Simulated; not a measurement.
# KMgF3 (model cell, started as cubic perovskite with Mg in the octahedra): phonon inputs changed, part 2 of 2

Wanted: the effect of changed and faulty phonon settings on KMgF3 (model cell, started as cubic perovskite with Mg in the octahedra).

DFT PBEsol, scalar-relativistic, plane waves, PAW; PAW set soft_1.

So far, highest frequency on the path or at a solved wavevector (cm⁻¹): step 3 (the dispersion) 552.

**4. Test: a smaller cell**

The change under test: a smaller cell. A smaller cell should stiffen most modes. Against the base run the input also has a 2×2×2 q mesh, its own field response in place of the typed tensors and a cap on SCF iterations.

Input file input.yaml:

```yaml
crystal:
  lattice:
    - [3.7926550897, 0.0, 0.0]
    - [0.0, 3.7926550897, 0.0]
    - [0.0, 0.0, 3.7926550897]
  atoms:
    - { symbol: K, position: [0.0, 0.0, 0.0] }
    - { symbol: Mg, position: [0.5, 0.5, 0.5] }
    - { symbol: F, position: [0.5, 0.5, 0.0] }
    - { symbol: F, position: [0.5, 0.0, 0.5] }
    - { symbol: F, position: [0.0, 0.5, 0.5] }
kpoints:
  mp_grid: { grid: [8, 8, 8] }
hamiltonian:
  xc: pbesol
  pseudopotentials: { kind: paw, paw: { folder: soft_1 }, xc_functional: pbe }
scf:
  occupations: { method: fixed }
  max_iter: 70
output:
  eigenvalues: true
phonons:
  method: dfpt
  dielectric: true
  rigid_motions: translations
  qmesh: [2, 2, 2]
  temperatures: { t_max: 1000, t_step: 50 }
  qpath:
    path:
      - [[0.0, 0.0, 0.0], [0.0, 0.5, 0.0], [0.5, 0.5, 0.0], [0.0, 0.0, 0.0], [0.5, 0.5, 0.5], [0.0, 0.5, 0.0]]
      - [[0.5, 0.5, 0.5], [0.5, 0.5, 0.0]]
    npoints: 10
```

On the command line:

```sh
> dft run input.yaml --threads 4 --pin off --max-ram 16384MiB --backend cpu --events-out ev --progress --plain --runs-dir out
```

Numbers of over 12 decimals in the logs are rounded to 6 here.

The program printed:

```text
[...]
Crystal: 5 atoms, lattice volume = 54.554 Å³
Basis set: ecut = 420 eV, 1045 PW (Γ), exchange–correlation on 54×54×54 points (8 copies of the dense FFT grid, shifted against one another)
Bands: 25, of which v1, the nominal top of the filled ones, is band 20 counted from 1 (19 counted from 0)
Symmetry: 48 space group operations
k-points: 170 of 512 (irreducible under 2 space group operations, time reversal used)
[...]
SCF iter   1: F=—  HF=-5840.288787 eV  |F-HF|=—  |Δ(HF+E_count)|=         —  Δρ=1.46e-1  dr2=9.24e0  ethr=3.10e-3  ⟨swp⟩=4.1  Hψ=18707  notcnv=0  defer=219
[...]
SCF iter  10: F=-5837.114129 eV  HF=-5837.114129 eV  |F-HF|=9.09e-12  |Δ(HF+E_count)|=  3.98e-10  Δρ=1.98e-7  dr2=2.02e-11  ethr=1.00e-12  ⟨swp⟩=12.9  Hψ=29263  notcnv=0
SCF 1 converged in 10 iterations: F = -5837.114129 eV  dr2 = 2.02e-11
[...]
SCF converged after 10 iterations
Free energy (F): -5837.114129 eV
[...]
Internal energy: -5837.114129 eV  (E = F + TS)
E sigma→0 (E₀):  -5837.114129 eV
Fermi energy:    4.251828 eV
[...]
--- Band table (eV; the first three rows and the last of 170) ---
  k-point 0: bands = [... 16 lower, 3.4534, 3.9423, 3.9423, 3.9423, 12.6042, 14.3605, 14.3605, 16.7078, ... 1 higher]
  k-point 1: bands = [... 16 lower, 3.4100, 3.7548, 3.8992, 3.8992, 12.9132, 14.5360, 14.5837, 16.7932, ... 1 higher]
  k-point 2: bands = [... 16 lower, 3.3127, 3.3127, 3.7917, 3.7917, 13.7102, 14.9730, 15.1832, 17.0210, ... 1 higher]
  k-point 169: bands = [... 16 lower, 2.9995, 4.2518, 4.2518, 4.2518, 15.1489, 15.1489, 15.1489, 18.8665, ... 1 higher]
[...]
ASR residual: 1.309e-3 → 0.000e0 eV/Å²; symmetrization residual: 1.634e-6 eV/Å²
  ASR residual per site (eV/Å²): 4.85e-5 1.31e-3 1.20e-3 1.20e-3 1.20e-3
[...]
ε∞ (high-frequency dielectric tensor):
        2.200521    -0.000000     0.000000
        0.000000     2.200521     0.000000
        0.000000     0.000000     2.200521
  ε⁰ (static dielectric tensor: ions relaxed, cell fixed):
        5.276580    -0.000000    -0.000000
       -0.000000     5.276580    -0.000000
       -0.000000    -0.000000     5.276580
  ε⁰ − ε∞ (ionic part):
        3.076059    -0.000000    -0.000000
       -0.000000     3.076059    -0.000000
       -0.000000    -0.000000     3.076059
[...]
Born effective charges Z* (e; rows j = field, columns β = displacement):
    site 0:
         1.21025    0.00000    0.00000
        -0.00000    1.21025    0.00000
         0.00000    0.00000    1.21025
    site 1:
         1.95531    0.00000    0.00000
         0.00000    1.95531    0.00000
         0.00000    0.00000    1.95531
    site 2:
        -0.97914    0.00000    0.00000
         0.00000   -0.97914    0.00000
         0.00000    0.00000   -1.20727
    site 3:
        -0.97914    0.00000    0.00000
         0.00000   -1.20727    0.00000
         0.00000    0.00000   -0.97914
    site 4:
        -1.20727    0.00000    0.00000
         0.00000   -0.97914    0.00000
         0.00000    0.00000   -0.97914
  Z* charge neutrality: 2.522e-5 e pre-enforcement
[...]
optical modes at Γ without the LO–TO term, one row a degenerate level:
      ω (cm⁻¹)  modes    IR ((D/Å)²/amu)
        204.00      3             3.5605
        208.32      3             0.0000
        290.51      3            10.2581
        642.82      3            11.9566
  optical modes at Γ + LO–TO along q̂ = [1.0000, 0.0000, 0.0000]:
      ω (cm⁻¹)  modes    IR ((D/Å)²/amu)
        204.00      2             2.3737
        208.32      3             0.0000
        221.08      1             0.1254
        290.51      2             6.8387
        377.05      1             2.6486
        642.82      2             7.9710
        707.69      1             5.8177
  optical modes at Γ + LO–TO along q̂ = [0.0000, 1.0000, 0.0000]:
      ω (cm⁻¹)  modes    IR ((D/Å)²/amu)
        204.00      2             2.3737
        208.32      3             0.0000
        221.08      1             0.1254
        290.51      2             6.8387
        377.05      1             2.6486
        642.82      2             7.9710
        707.69      1             5.8177
  optical modes at Γ + LO–TO along q̂ = [0.0000, 0.0000, 1.0000]:
      ω (cm⁻¹)  modes    IR ((D/Å)²/amu)
        204.00      2             2.3737
        208.32      3             0.0000
        221.08      1             0.1254
        290.51      2             6.8387
        377.05      1             2.6486
        642.82      2             7.9710
        707.69      1             5.8177
--- Phonons (arbitrary-q DFPT): 4 irreducible q on the 2×2×2 mesh ---
[...]
interpolated dispersion: 63 rows × 15 modes
[...]
```

The job ended after 98 s (4 threads of Arm Neoverse V2, shared host; peak memory 1.1 GiB; 6.3 min of CPU time).

The run finished. A setting was moved off its sound value on purpose, so it serves as a test and not as the result.

The fault put into the input: a cell 5 % too short on each side.

**5. Test: Fermi-Dirac smearing 0.25 eV**

The change under test: Fermi-Dirac smearing 0.25 eV. Smearing changes how the states near the Fermi level or the gap screen a displacement. Against the base run the input also has a 2×2×2 q mesh and no typed dielectric and Born tensors.

Changes to input.yaml since step 4:

```diff
@@ -2,5 +2,5 @@
   lattice:
-    - [3.7926550897, 0.0, 0.0]
-    - [0.0, 3.7926550897, 0.0]
-    - [0.0, 0.0, 3.7926550897]
+    - [3.9922685155, 0.0, 0.0]
+    - [0.0, 3.9922685155, 0.0]
+    - [0.0, 0.0, 3.9922685155]
   atoms:
@@ -17,4 +17,3 @@
 scf:
-  occupations: { method: fixed }
-  max_iter: 70
+  occupations: { method: fermi_dirac, width: 0.25 }
 output:
@@ -23,4 +22,2 @@
   method: dfpt
-  dielectric: true
-  rigid_motions: translations
   qmesh: [2, 2, 2]
```

The program printed:

```text
band count auto-derived: 26 (N_el = 40.0; filled up to band 20; 25 by the electrons, moments and atoms)
[...]
Crystal: 5 atoms, lattice volume = 63.630 Å³
Basis set: ecut = 420 eV, 1237 PW (Γ), exchange–correlation on 54×54×54 points (8 copies of the dense FFT grid, shifted against one another)
Bands: 26, of which v1, the nominal top of the filled ones, is band 20 counted from 1 (19 counted from 0)
Symmetry: 48 space group operations
k-points: 35 of 512
[...]
SCF iter   1: F=—  HF=-5841.200588 eV  |F-HF|=—  |Δ(HF+E_count)|=         —  Δρ=1.49e-1  dr2=1.11e1  ethr=3.10e-3  ⟨swp⟩=8.2  Hψ=10661  notcnv=0  defer=3
automatic band count: the SCF goes on with 32 bands, as 26 were too few: they end inside the smearing window of the response
[...]
SCF iter   2: F=—  HF=-5838.124277 eV  |F-HF|=—  |Δ(HF+E_count)|=    3.08e0  Δρ=5.00e-2  dr2=1.83e0  ethr=3.10e-3  ⟨swp⟩=2.7  Hψ=2481  notcnv=0  defer=64
[...]
SCF iter  11: F=-5837.500400 eV  HF=-5837.500400 eV  |F-HF|=1.82e-12  |Δ(HF+E_count)|=  3.64e-12  Δρ=3.12e-8  dr2=4.42e-13  ethr=1.00e-12  ⟨swp⟩=5.0  Hψ=3736  notcnv=0
SCF 1 converged in 11 iterations: F = -5837.500400 eV  dr2 = 4.42e-13
[...]
iter 1 solved again at ethr=1.99e-7 eV; its pass at ethr=3.10e-3 eV (dr2=7.97e-5 eV) is discarded
SCF iter   1: F=—  HF=-5837.500400 eV  |F-HF|=—  |Δ(HF+E_count)|=         —  Δρ=6.44e-7  dr2=1.57e-10  ethr=1.99e-7  ⟨swp⟩=3.3  Hψ=6623  notcnv=0
eigensolver tolerance schedule: the retry pair's looser diagonalisation over-reported the residual by 507901.83 of it (diagonalisation noise at an unbounded share of the residual, at the tolerance the schedule requests for it); recorded, not acted on — ethr = c·dr2/N_el stays at c = 1.0e-1
[...]
SCF iter   2: F=—  HF=-5837.500400 eV  |F-HF|=—  |Δ(HF+E_count)|=   6.17e-7  Δρ=4.94e-7  dr2=8.95e-11  ethr=1.00e-12  ⟨swp⟩=4.0  Hψ=2783  notcnv=0
[...]
SCF iter   4: F=-5837.500400 eV  HF=-5837.500400 eV  |F-HF|=6.37e-12  |Δ(HF+E_count)|=  4.55e-12  Δρ=1.41e-7  dr2=6.70e-12  ethr=1.00e-12  ⟨swp⟩=2.8  Hψ=2229  notcnv=0
SCF 2 converged in 4 iterations: F = -5837.500400 eV  dr2 = 6.70e-12
Bands: 25, of which v1, the nominal top of the filled ones, is band 20 counted from 1 (19 counted from 0)
k-points: 75 of 512 (irreducible under 8 space group operations, time reversal used)
[...]
SCF iter   3: F=-5837.500400 eV  HF=-5837.500400 eV  |F-HF|=5.46e-12  |Δ(HF+E_count)|=  5.46e-12  Δρ=1.58e-7  dr2=4.58e-12  ethr=1.00e-12  ⟨swp⟩=1.0  Hψ=3975  notcnv=0
SCF 3 converged in 3 iterations: F = -5837.500400 eV  dr2 = 4.58e-12
[...]
SCF converged after 11 iterations
Free energy (F): -5837.500400 eV
[...]
Internal energy: -5837.500399 eV  (E = F + TS)
E sigma→0 (E₀):  -5837.500399 eV
Entropy (-TS):   -0.000001 eV (-0.000 meV/atom)
Fermi energy:    6.770606 eV
[...]
--- Band table (eV; the first three rows and the last of 35) ---
  k-point 0: bands = [... 16 lower, 2.0418, 2.3479, 2.3479, 2.3479, 9.7816, 12.6216, 12.6216, 14.7788, ... 8 higher]
  k-point 1: bands = [... 16 lower, 2.0085, 2.1938, 2.3165, 2.3165, 10.0613, 12.7648, 12.7889, 14.8528, ... 8 higher]
  k-point 2: bands = [... 16 lower, 1.9258, 1.9258, 2.2420, 2.2420, 10.8028, 13.1231, 13.1746, 15.0491, ... 8 higher]
  k-point 34: bands = [... 16 lower, 1.5580, 2.6710, 2.6710, 2.6710, 12.9744, 12.9744, 12.9744, 16.4502, ... 8 higher]
[...]
ASR residual: 1.264e-3 → 0.000e0 eV/Å²; symmetrization residual: 1.636e-6 eV/Å²
  ASR residual per site (eV/Å²): 5.21e-7 1.26e-3 1.99e-4 1.99e-4 1.99e-4
[...]
Unit cell's response to a homogeneous field, on a k mesh of 8×8×8: 1 representative field direction (Σ response iterations 8)
  ε∞ (high-frequency dielectric tensor):
        2.118086    -0.000000    -0.000000
        0.000000     2.118086     0.000000
        0.000000     0.000000     2.118086
  ε⁰ (static dielectric tensor): not given — the deck does not say what the cell's rigid motions are, and on a molecule in a box or a wire the rigid rotations would enter the sum over the modes at Γ. For a crystal or a slab, whose only rigid motions are the translations, set phonons.rigid_motions: translations.
  Born effective charges Z* (e; rows j = field, columns β = displacement):
    site 0:
         1.18982   -0.00000    0.00000
        -0.00000    1.18982    0.00000
         0.00000    0.00000    1.18982
    site 1:
         2.00240   -0.00000   -0.00000
        -0.00000    2.00240    0.00000
         0.00000    0.00000    2.00240
    site 2:
        -0.95794    0.00000   -0.00000
         0.00000   -0.95794    0.00000
         0.00000    0.00000   -1.27635
    site 3:
        -0.95794    0.00000    0.00000
         0.00000   -1.27635    0.00000
         0.00000    0.00000   -0.95794
    site 4:
        -1.27635    0.00000    0.00000
         0.00000   -0.95794    0.00000
         0.00000    0.00000   -0.95794
  Z* charge neutrality: 1.792e-5 e pre-enforcement
[...]
optical modes at Γ without the LO–TO term, one row a degenerate level:
      ω (cm⁻¹)  modes    IR ((D/Å)²/amu)
        142.08      3             5.5097
        180.36      3             0.0000
        281.02      3             9.1060
        461.30      3            11.9292
  optical modes at Γ + LO–TO along q̂ = [1.0000, 0.0000, 0.0000]:
      ω (cm⁻¹)  modes    IR ((D/Å)²/amu)
        142.08      2             3.6732
        180.00      1             0.2885
        180.36      3             0.0000
        281.02      2             6.0706
        339.00      1             1.3452
        461.30      2             7.9528
        551.96      1             7.2146
  optical modes at Γ + LO–TO along q̂ = [0.0000, 1.0000, 0.0000]:
      ω (cm⁻¹)  modes    IR ((D/Å)²/amu)
        142.08      2             3.6732
        180.00      1             0.2885
        180.36      3             0.0000
        281.02      2             6.0706
        339.00      1             1.3452
        461.30      2             7.9528
        551.96      1             7.2146
  optical modes at Γ + LO–TO along q̂ = [0.0000, 0.0000, 1.0000]:
      ω (cm⁻¹)  modes    IR ((D/Å)²/amu)
        142.08      2             3.6732
        180.00      1             0.2885
        180.36      3             0.0000
        281.02      2             6.0706
        339.00      1             1.3452
        461.30      2             7.9528
        551.96      1             7.2146
--- Phonons (arbitrary-q DFPT): 4 irreducible q on the 2×2×2 mesh ---
[...]
interpolated dispersion: 63 rows × 15 modes
[...]
```

Elapsed: 1.7 min, on 4 threads; peak memory 0.83 GiB.

This step gave:

```
sum-rule residual before enforcement                  : 0.001264 eV/Å²
miss of the charge sum rule                           : 1.79e-5 e
mean frequency                                        : 253.2 cm⁻¹
logarithmic mean frequency                            : 221.3 cm⁻¹
lowest mode on the q mesh (acoustic modes at Γ apart) : 82.05 cm⁻¹
zero-point energy per atom                            : 47.08 meV
vibrational entropy at 300 K                          : 25.23 J/(mol atoms K)
```

Frequencies (cm⁻¹) solved at each irreducible wavevector; negative means imaginary. Frequencies by wavevector, by row:

```csv
q in reciprocal lattice units,star,mode 1,mode 2,mode 3,mode 4,mode 13,mode 14,mode 15
0 0 0,1,0,0,0,142.1,461.3,461.3,461.3
0 0 -0.5,3,116.4,116.4,124.5,124.5,450.7,459.3,459.3
0 -0.5 -0.5,3,85.8,115.2,129.6,129.6,408.5,457.3,470.2
-0.5 -0.5 -0.5,1,82,82,82,136.4,388.5,388.5,494.7
```

Without the LO-TO term. Patterns of degenerate modes are one choice out of their space. Modes at Γ, with each element's share of the kinetic energy:

```csv
mode,frequency (cm⁻¹),symmetry,K %,Mg %,F %
1,0.0,acoustic,32,20,47
2,0.0,acoustic,32,20,47
3,0.0,acoustic,32,20,47
4,142.1,T1u,67,5,28
5,142.1,T1u,67,5,28
6,142.1,T1u,67,5,28
7,180.4,T2u,0,0,100
8,180.4,T2u,0,0,100
9,180.4,T2u,0,0,100
10,281.0,T1u,1,44,55
11,281.0,T1u,1,44,55
12,281.0,T1u,1,44,55
13,461.3,T1u,0,31,69
14,461.3,T1u,0,31,69
15,461.3,T1u,0,31,69
```

With Fermi-Dirac smearing 0.25 eV the modes at Γ move by less than 0.1 cm⁻¹. The gap is many times the width, so the smearing changes the occupations by next to nothing.

**6. Outcome**

```yaml
highest_optical_mode_at_the_zone_centre_no_lo_to_term_base: 461 cm⁻¹
lowest_optical_zone_centre_mode_base: 142 cm⁻¹
highest_optical_mode_at_the_zone_centre_no_lo_to_term_fermi_dirac_smearing_0p25_ev: 461 cm⁻¹
lowest_optical_zone_centre_mode_fermi_dirac_smearing_0p25_ev: 142 cm⁻¹
```

**Reading.** Of the tests that ran, the largest move (181.5 cm⁻¹) comes with a smaller cell. With a smaller cell the modes at Γ move by up to 181.5 cm⁻¹, and the result is not to be trusted. With Fermi-Dirac smearing 0.25 eV the modes at Γ move by less than 0.1 cm⁻¹. The gap is many times the width, so the smearing changes the occupations by next to nothing. The PAW files were made for PBE and serve the other functionals too. The starting cell was built on a prototype and not taken from a measurement, so the phase need not exist. These are harmonic frequencies at zero temperature: anharmonic shifts, linewidths and thermal expansion are left out.

[Logs are printed without paths, hosts, clocks, repeated set-up lines and the standing remarks that a program may print on its own settings, such as how far it seeks lower states.]

[Hosts, paths, dates, database ids (printed as entryN), source tags and the programs' standing remarks are cut or masked in the printed files.]
